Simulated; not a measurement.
# 1T-FeClBr bilayer (like faces together) in a perpendicular field, part 3 of 5

Aim: how the 1T-FeClBr bilayer (like faces together) screens a field along its normal, and what the field does to its bands. A positive field points along +c.

Plane-wave DFT, PBEsol+U-D3(BJ), built-in PAW.

So far, gap on the k-mesh (eV): step 3 (atoms held, field 0) 1.08; step 4 (field 0.03 V/Å) 1.03.

**5. Atoms held, field -0.03 V/Å**

Contents of input.yaml:

```yaml
crystal:
  lattice:
    - [3.6183173316, -0.0272794033, 0.0]
    - [-1.8327833221, 3.1199150264, 0.0]
    - [0.0, 0.0, 26.572864482]
  atoms:
    - { symbol: Br, position: [0.6685462622, 0.3314537378, 0.3386913747], spin: 0.13 }
    - { symbol: Fe, position: [0.001429862, -0.001429862, 0.3966470906], spin: 3.48 }
    - { symbol: Cl, position: [0.3362341537, 0.6637658463, 0.4462751662], spin: 0.12 }
    - { symbol: Br, position: [-0.0022318228, 0.0022318228, 0.6613086253], spin: -0.13 }
    - { symbol: Fe, position: [0.3306152346, 0.6693847654, 0.6033485196], spin: -3.48 }
    - { symbol: Cl, position: [0.6654063103, 0.3345936897, 0.5537101037], spin: -0.12 }
magnetization:
  spin_polarized: true
kpoints:
  mp_grid: { grid: [18, 18, 1] }
  band_path:
    path: [[0, 0, 0], [0.5, 0, 0], [0.33333333, 0.33333333, 0], [0, 0, 0]]
    npoints: 16
hamiltonian:
  xc: pbesol
  dispersion: d3bj
  hubbard: { sites: [{ species: Fe, l: d, u_eff: 2.0 }] }
scf:
  occupations: { method: fermi_dirac, width: 0.02585 }
  convergence: { dr2_threshold: 1.0e-10 }
efield:
  axis: 3
  dipole_correction: true
  ramp_position: 0.97
  ramp_width: 0.06
  amplitude: -0.03
output:
  write_potential: true
  write_density: true
  volumetric_format: npy
```

The run is started by

```sh
> dft run input.yaml --threads 4 --pin off --max-ram 12288MiB --backend cpu --events-out ev --progress --plain --runs-dir out
```

Numbers of over 12 decimals in the logs are rounded to 6 here.

Log:

```text
Br: projections on atomic orbitals take those of the free atom [Ar 3d10] 4s2 4p5, of charge +0.00 (hamiltonian.pseudopotentials.projection_atoms); the dataset's partial waves leave at most 2.8e-6 of an orbital's norm unspanned inside its sphere
Fe: projections on atomic orbitals take those of the free atom [Ne] 3s2 3p6 3d6 4s2, of charge +0.00 (hamiltonian.pseudopotentials.projection_atoms); the dataset's partial waves leave at most 1.1e-6 of an orbital's norm unspanned inside its sphere
Cl: projections on atomic orbitals take those of the free atom [Ne] 3s2 3p5, of charge +0.00 (hamiltonian.pseudopotentials.projection_atoms); the dataset's partial waves leave at most 2.1e-7 of an orbital's norm unspanned inside its sphere
Engine: dft, aarch64-unknown-linux-gnu
Pseudopotentials: kind: paw
Pseudopotential: Br, paw, valence charge 7, recommended cutoff 420 eV (normal), Br.paw
Pseudopotential: Fe, paw, valence charge 16, recommended cutoff 420 eV (normal), Fe.paw
Pseudopotential: Cl, paw, valence charge 7, recommended cutoff 420 eV (normal), Cl.paw
Functional definition: PBEsol
  exchange = pbesol_x
  correlation = pbesol_c
Crystal: 6 atoms, lattice volume = 298.648 Å³
Basis set: ecut = 420 eV, 5751 PW (Γ)
Bands: 41, of which v1, the nominal top of the filled ones, is band 30 counted from 1 (29 counted from 0)
Symmetry: 2 space group operations
k-points: 91 of 324 (time reversal used)
Non-local potential: Br, projectors of the file, l = 0: 2, l = 1: 2, l = 2: 2
Non-local potential: Fe, projectors of the file, l = 0: 3, l = 1: 2, l = 2: 3, l = 3: 1
Non-local potential: Cl, projectors of the file, l = 0: 2, l = 1: 2, l = 2: 2
PAW form: soft (Blöchl's): semilocal exchange-correlation on the pseudo side does not see the compensation charge
PAW frozen core: Br, regenerated for the run's functional, and the local potential with it (the file was generated under x = pbe(κ = 0.804, μ = 0.219515), c = pbe(β = 0.066725))
PAW frozen core: Fe, regenerated for the run's functional, and the local potential with it (the file was generated under x = pbe(κ = 0.804, μ = 0.219515), c = pbe(β = 0.066725))
PAW frozen core: Cl, regenerated for the run's functional, and the local potential with it (the file was generated under x = pbe(κ = 0.804, μ = 0.219515), c = pbe(β = 0.066725))
PAW one-centre angular grid: Br, 110 points (default); XC on 64 Gauss nodes
PAW one-centre angular grid: Fe, 590 points (default); XC on 64 Gauss nodes
PAW one-centre angular grid: Cl, 110 points (default); XC on 64 Gauss nodes
Initial density: superposition of atomic densities (neutral atoms: chi_scale 0, normalization atom, screened)
Starting moments: Σ|m| = 7.46 μB on 6 of 6 sites
Initial wavefunctions: pseudopotential atomic-orbital guess
Functional: x = pbesol(κ = 0.804, μ = 0.123457), c = pbesol(β = 0.046)
[...]
SCF iter 109: F=—  HF=-16494.074810 eV  |F-HF|=—  |Δ(HF+E_count)|=   7.46e-8  Δρ=1.69e-6 (↑1.39e-6 ↓1.69e-6)  dr2=3.23e-8  dr2_m=2.76e-9  M=-4.000 μB ∫|m|=4.991 μB  ethr=1.00e-12  p=-0.029 e·Å  D=-1.79e-2 V/Å  ΔV_dip=0.47 eV  dr2_dipole=1.24e-9  V_vac-E_F(+/−)=5.18/5.44 eV  ⟨swp⟩=2.2  Hψ=32762  notcnv=0
SCF iter 110: F=—  HF=-16494.074810 eV  |F-HF|=—  |Δ(HF+E_count)|=   6.16e-8  Δρ=7.72e-7 (↑7.53e-7 ↓7.72e-7)  dr2=3.95e-9  dr2_m=2.25e-10  M=-4.000 μB ∫|m|=4.991 μB  ethr=1.00e-12  p=-0.029 e·Å  D=-1.79e-2 V/Å  ΔV_dip=0.47 eV  dr2_dipole=2.23e-12  V_vac-E_F(+/−)=5.18/5.44 eV  ⟨swp⟩=1.9  Hψ=29203  notcnv=0
SCF iter 111: F=—  HF=-16494.074810 eV  |F-HF|=—  |Δ(HF+E_count)|=   1.38e-8  Δρ=1.91e-7 (↑1.91e-7 ↓1.90e-7)  dr2=2.92e-10  dr2_m=1.68e-11  M=-4.000 μB ∫|m|=4.991 μB  ethr=1.00e-12  p=-0.029 e·Å  D=-1.79e-2 V/Å  ΔV_dip=0.47 eV  dr2_dipole=1.03e-11  V_vac-E_F(+/−)=5.18/5.44 eV  ⟨swp⟩=1.2  Hψ=24138  notcnv=0
SCF iter 112: F=—  HF=-16494.074810 eV  |F-HF|=—  |Δ(HF+E_count)|=  1.86e-10  Δρ=6.07e-8 (↑4.57e-8 ↓6.07e-8)  dr2=3.44e-11  dr2_m=4.80e-13  M=-4.000 μB ∫|m|=4.991 μB  ethr=1.00e-12  p=-0.029 e·Å  D=-1.79e-2 V/Å  ΔV_dip=0.47 eV  dr2_dipole=2.81e-12  V_vac-E_F(+/−)=5.18/5.44 eV  ⟨swp⟩=1.8  Hψ=21360  notcnv=0
SCF iter 113: F=-16494.074810 eV  HF=-16494.074810 eV  |F-HF|=3.64e-12  |Δ(HF+E_count)|=  7.28e-12  Δρ=9.11e-9 (↑6.22e-9 ↓9.11e-9)  dr2=1.53e-12  dr2_m=6.63e-14  M=-4.000 μB ∫|m|=4.991 μB  ethr=1.00e-12  p=-0.029 e·Å  D=-1.79e-2 V/Å  ΔV_dip=0.47 eV  dr2_dipole=5.70e-13  V_vac-E_F(+/−)=5.18/5.44 eV  ⟨swp⟩=1.2  Hψ=15733  notcnv=0
SCF iter 114: F=-16494.074810 eV  HF=-16494.074810 eV  |F-HF|=1.82e-11  |Δ(HF+E_count)|=  7.28e-12  Δρ=8.74e-9 (↑6.15e-9 ↓8.74e-9)  dr2=1.48e-12  dr2_m=7.76e-14  M=-4.000 μB ∫|m|=4.991 μB  ethr=1.00e-12  p=-0.029 e·Å  D=-1.79e-2 V/Å  ΔV_dip=0.47 eV  dr2_dipole=5.63e-13  V_vac-E_F(+/−)=5.18/5.44 eV  ⟨swp⟩=1.2  Hψ=15739  notcnv=0
WARN: dispersion: an atom stands within reach of a switch of its C6 between two reference coordination numbers of its element: through that C6 alone, e_disp changes by 0.025 eV or more while the distances to its neighbours run over a stretch of 0.05 Å that contains this geometry (sites counted from 0 in the run's list of atoms or, in a supercell that it derives, in that cell's: here a list of 6) — site 1 (Fe): coordination number 5.300 (about 5.01 to 5.59 with every neighbour 0.05 Å farther or nearer), switch near 5.393 between the references 1.648 (weight 1.00) and 9.138 (weight 0.00), e_disp changing by some 0.11 eV; [rest of the remark cut]
SCF 1 converged in 114 iterations: F = -16494.074810 eV  dr2 = 1.48e-12
[...]
Symmetry: 1 space group operations
k-points: 164 of 324 (time reversal used)
[...]
Starting moments: Σ|m| = 7.46 μB on 6 of 6 sites; this step starts from the density that it was given
[...]
efield: sawtooth ramp at fractional position 0.9700 (kept from the solve that this one continues, or follows in the run), width 0.0600; the density the first Hamiltonian is built on has a dipole p = -0.029 e·Å; the dipole correction subtracts the counter field D = -1.79e-2 V/Å, which shifts the + side's vacuum level by +0.47 eV against the − side's; the planar-averaged density in the ramp window peaks in size at 1.1e-5 e/Å³
[...]
spin=Collinear: Resta preconditioning applied to the charge; magnetization (m = ρ↑ − ρ↓) channel mixes plain (no charge-response kernel on spin).
[...]
```

Wall time 28 min (4 threads of Arm Neoverse V1, shared host); peak memory 7.3 GiB.

The run was cut off at its time limit.

**6. Single point, field 0.15 V/Å**

Changes to input.yaml since step 5:

```diff
@@ -29,5 +29,5 @@
   dipole_correction: true
-  ramp_position: 0.97
-  ramp_width: 0.06
-  amplitude: -0.03
+  ramp_position: 0.9586
+  ramp_width: 0.0828
+  amplitude: 0.15
 output:
```

Log:

```text
Br: projections on atomic orbitals take those of the free atom [Ar 3d10] 4s2 4p5, of charge +0.00 (hamiltonian.pseudopotentials.projection_atoms); the dataset's partial waves leave at most 2.8e-6 of an orbital's norm unspanned inside its sphere
Fe: projections on atomic orbitals take those of the free atom [Ne] 3s2 3p6 3d6 4s2, of charge +0.00 (hamiltonian.pseudopotentials.projection_atoms); the dataset's partial waves leave at most 1.1e-6 of an orbital's norm unspanned inside its sphere
Cl: projections on atomic orbitals take those of the free atom [Ne] 3s2 3p5, of charge +0.00 (hamiltonian.pseudopotentials.projection_atoms); the dataset's partial waves leave at most 2.1e-7 of an orbital's norm unspanned inside its sphere
Engine: dft, aarch64-unknown-linux-gnu
Pseudopotentials: kind: paw
Pseudopotential: Br, paw, valence charge 7, recommended cutoff 420 eV (normal), Br.paw
Pseudopotential: Fe, paw, valence charge 16, recommended cutoff 420 eV (normal), Fe.paw
Pseudopotential: Cl, paw, valence charge 7, recommended cutoff 420 eV (normal), Cl.paw
Functional definition: PBEsol
  exchange = pbesol_x
  correlation = pbesol_c
Crystal: 6 atoms, lattice volume = 298.648 Å³
Basis set: ecut = 420 eV, 5751 PW (Γ)
Bands: 41, of which v1, the nominal top of the filled ones, is band 30 counted from 1 (29 counted from 0)
Symmetry: 2 space group operations
k-points: 91 of 324 (time reversal used)
Non-local potential: Br, projectors of the file, l = 0: 2, l = 1: 2, l = 2: 2
Non-local potential: Fe, projectors of the file, l = 0: 3, l = 1: 2, l = 2: 3, l = 3: 1
Non-local potential: Cl, projectors of the file, l = 0: 2, l = 1: 2, l = 2: 2
PAW form: soft (Blöchl's): semilocal exchange-correlation on the pseudo side does not see the compensation charge
PAW frozen core: Br, regenerated for the run's functional, and the local potential with it (the file was generated under x = pbe(κ = 0.804, μ = 0.219515), c = pbe(β = 0.066725))
PAW frozen core: Fe, regenerated for the run's functional, and the local potential with it (the file was generated under x = pbe(κ = 0.804, μ = 0.219515), c = pbe(β = 0.066725))
PAW frozen core: Cl, regenerated for the run's functional, and the local potential with it (the file was generated under x = pbe(κ = 0.804, μ = 0.219515), c = pbe(β = 0.066725))
PAW one-centre angular grid: Br, 110 points (default); XC on 64 Gauss nodes
PAW one-centre angular grid: Fe, 590 points (default); XC on 64 Gauss nodes
PAW one-centre angular grid: Cl, 110 points (default); XC on 64 Gauss nodes
Initial density: superposition of atomic densities (neutral atoms: chi_scale 0, normalization atom, screened)
Starting moments: Σ|m| = 7.46 μB on 6 of 6 sites
Initial wavefunctions: pseudopotential atomic-orbital guess
Functional: x = pbesol(κ = 0.804, μ = 0.123457), c = pbesol(β = 0.046)
[...]
SCF iter 110: F=—  HF=-16495.268818 eV  |F-HF|=—  |Δ(HF+E_count)|=   1.29e-6  Δρ=2.23e-6 (↑2.23e-6 ↓2.11e-6)  dr2=6.06e-8  dr2_m=1.36e-9  M=-0.000 μB ∫|m|=8.009 μB  ethr=1.00e-12  p=0.080 e·Å  D=4.86e-2 V/Å  ΔV_dip=-1.29 eV  dr2_dipole=3.18e-10  V_vac-E_F(+/−)=6.49/4.23 eV  ⟨swp⟩=3.0  Hψ=38505  notcnv=0
SCF iter 111: F=—  HF=-16495.268818 eV  |F-HF|=—  |Δ(HF+E_count)|=   5.05e-9  Δρ=4.81e-7 (↑4.81e-7 ↓3.74e-7)  dr2=5.80e-9  dr2_m=1.04e-10  M=-0.000 μB ∫|m|=8.009 μB  ethr=1.00e-12  p=0.080 e·Å  D=4.86e-2 V/Å  ΔV_dip=-1.29 eV  dr2_dipole=3.92e-10  V_vac-E_F(+/−)=6.49/4.23 eV  ⟨swp⟩=1.8  Hψ=29252  notcnv=0
SCF iter 112: F=—  HF=-16495.268818 eV  |F-HF|=—  |Δ(HF+E_count)|=   1.22e-9  Δρ=1.86e-7 (↑1.86e-7 ↓1.71e-7)  dr2=8.16e-10  dr2_m=1.53e-11  M=-0.000 μB ∫|m|=8.009 μB  ethr=1.00e-12  p=0.080 e·Å  D=4.86e-2 V/Å  ΔV_dip=-1.29 eV  dr2_dipole=1.77e-11  V_vac-E_F(+/−)=6.49/4.23 eV  ⟨swp⟩=1.3  Hψ=23289  notcnv=0
SCF iter 113: F=—  HF=-16495.268818 eV  |F-HF|=—  |Δ(HF+E_count)|=  9.20e-10  Δρ=9.07e-8 (↑9.07e-8 ↓7.34e-8)  dr2=9.05e-11  dr2_m=3.02e-12  M=-0.000 μB ∫|m|=8.009 μB  ethr=1.00e-12  p=0.080 e·Å  D=4.86e-2 V/Å  ΔV_dip=-1.29 eV  dr2_dipole=1.74e-15  V_vac-E_F(+/−)=6.49/4.23 eV  ⟨swp⟩=2.0  Hψ=23631  notcnv=0
SCF iter 114: F=-16495.268818 eV  HF=-16495.268818 eV  |F-HF|=1.46e-11  |Δ(HF+E_count)|=  1.13e-10  Δρ=2.79e-8 (↑2.79e-8 ↓2.24e-8)  dr2=6.13e-12  dr2_m=1.64e-13  M=-0.000 μB ∫|m|=8.009 μB  ethr=1.00e-12  p=0.080 e·Å  D=4.86e-2 V/Å  ΔV_dip=-1.29 eV  dr2_dipole=3.22e-13  V_vac-E_F(+/−)=6.49/4.23 eV  ⟨swp⟩=1.3  Hψ=20420  notcnv=0
SCF iter 115: F=-16495.268818 eV  HF=-16495.268818 eV  |F-HF|=7.64e-11  |Δ(HF+E_count)|=  2.55e-11  Δρ=2.78e-8 (↑2.78e-8 ↓2.23e-8)  dr2=6.11e-12  dr2_m=1.64e-13  M=-0.000 μB ∫|m|=8.009 μB  ethr=1.00e-12  p=0.080 e·Å  D=4.86e-2 V/Å  ΔV_dip=-1.29 eV  dr2_dipole=3.19e-13  V_vac-E_F(+/−)=6.49/4.23 eV  ⟨swp⟩=1.3  Hψ=20499  notcnv=0
WARN: dispersion: an atom stands within reach of a switch of its C6 between two reference coordination numbers of its element: through that C6 alone, e_disp changes by 0.025 eV or more while the distances to its neighbours run over a stretch of 0.05 Å that contains this geometry (sites counted from 0 in the run's list of atoms or, in a supercell that it derives, in that cell's: here a list of 6) — site 1 (Fe): coordination number 5.300 (about 5.01 to 5.59 with every neighbour 0.05 Å farther or nearer), switch near 5.393 between the references 1.648 (weight 1.00) and 9.138 (weight 0.00), e_disp changing by some 0.11 eV; [rest of the remark cut]
SCF 1 converged in 115 iterations: F = -16495.268818 eV  dr2 = 6.11e-12
[...]
Symmetry: 1 space group operations
k-points: 164 of 324 (time reversal used)
[...]
Starting moments: Σ|m| = 7.46 μB on 6 of 6 sites; this step starts from the density that it was given
[...]
efield: sawtooth ramp at fractional position 0.9586 (kept from the solve that this one continues, or follows in the run), width 0.0828; the density the first Hamiltonian is built on has a dipole p = 0.080 e·Å; the dipole correction subtracts the counter field D = 4.86e-2 V/Å, which shifts the + side's vacuum level by -1.29 eV against the − side's; the planar-averaged density in the ramp window peaks in size at 7.5e-6 e/Å³
[...]
spin=Collinear: Resta preconditioning applied to the charge; magnetization (m = ρ↑ − ρ↓) channel mixes plain (no charge-response kernel on spin).
[...]
```

The job ended after 24 min (4 threads; peak memory 7.3 GiB).

The run was cut off at its time limit.

**7. Single point, field 0.25 V/Å**

Changes to input.yaml since step 6:

```diff
@@ -31,3 +31,3 @@
   ramp_width: 0.0828
-  amplitude: 0.15
+  amplitude: 0.25
 output:
```

Log:

```text
[...]
Crystal: 6 atoms, lattice volume = 298.648 Å³
Basis set: ecut = 420 eV, 5751 PW (Γ)
Bands: 41, of which v1, the nominal top of the filled ones, is band 30 counted from 1 (29 counted from 0)
Symmetry: 2 space group operations
k-points: 91 of 324 (time reversal used)
[...]
Starting moments: Σ|m| = 7.46 μB on 6 of 6 sites
[...]
k-point 1 ↑: bands = [... 26 lower, -1.7038, -1.3126, -1.1849, -0.8911, 0.8161, 1.2439, 1.8856, 2.5886, ... 7 higher]
  k-point 2 ↑: bands = [... 26 lower, -1.8284, -1.6392, -1.2488, -0.8470, 0.9037, 1.2854, 1.7801, 2.5404, ... 7 higher]
  k-point 90 ↓: bands = [... 26 lower, -2.9357, -1.2129, -1.0097, -0.9460, 0.1591, 1.1343, 1.5273, 2.3192, ... 7 higher]
Occupation matrices written to <dir>
[key lines of the parts left out:]
SCF converged after 51 iterations
Magnetization: -0.0000 μB (30.0000 up, 30.0000 down)
Free energy (F): -16495.296719 eV
Fermi energy:    -0.153484 eV
Dipole field:    D = 0.081303 V/Å  (p = 0.134185 e·Å, saw-weighted, corrected)
```

Run time: 9 min. Hardware: 4 threads; peak memory 7.4 GiB; 36 min of CPU time.

The dipole is 0.134 e·Å, and the gap 0.683 eV.

[end of part 3 of 5]

[Logs are printed without paths, hosts, clocks, repeated set-up lines and the standing remarks that a program may print on its own settings, such as how far it seeks lower states.]

[Hosts, paths, dates, database ids (printed as entryN), source tags and the programs' standing remarks are cut or masked in the printed files.]

[Maps of the electrostatic potential energy from the program leave out the sawtooth potential of an applied field or a dipole correction, so their vacuum need not be flat; planar profiles and work functions include it.]
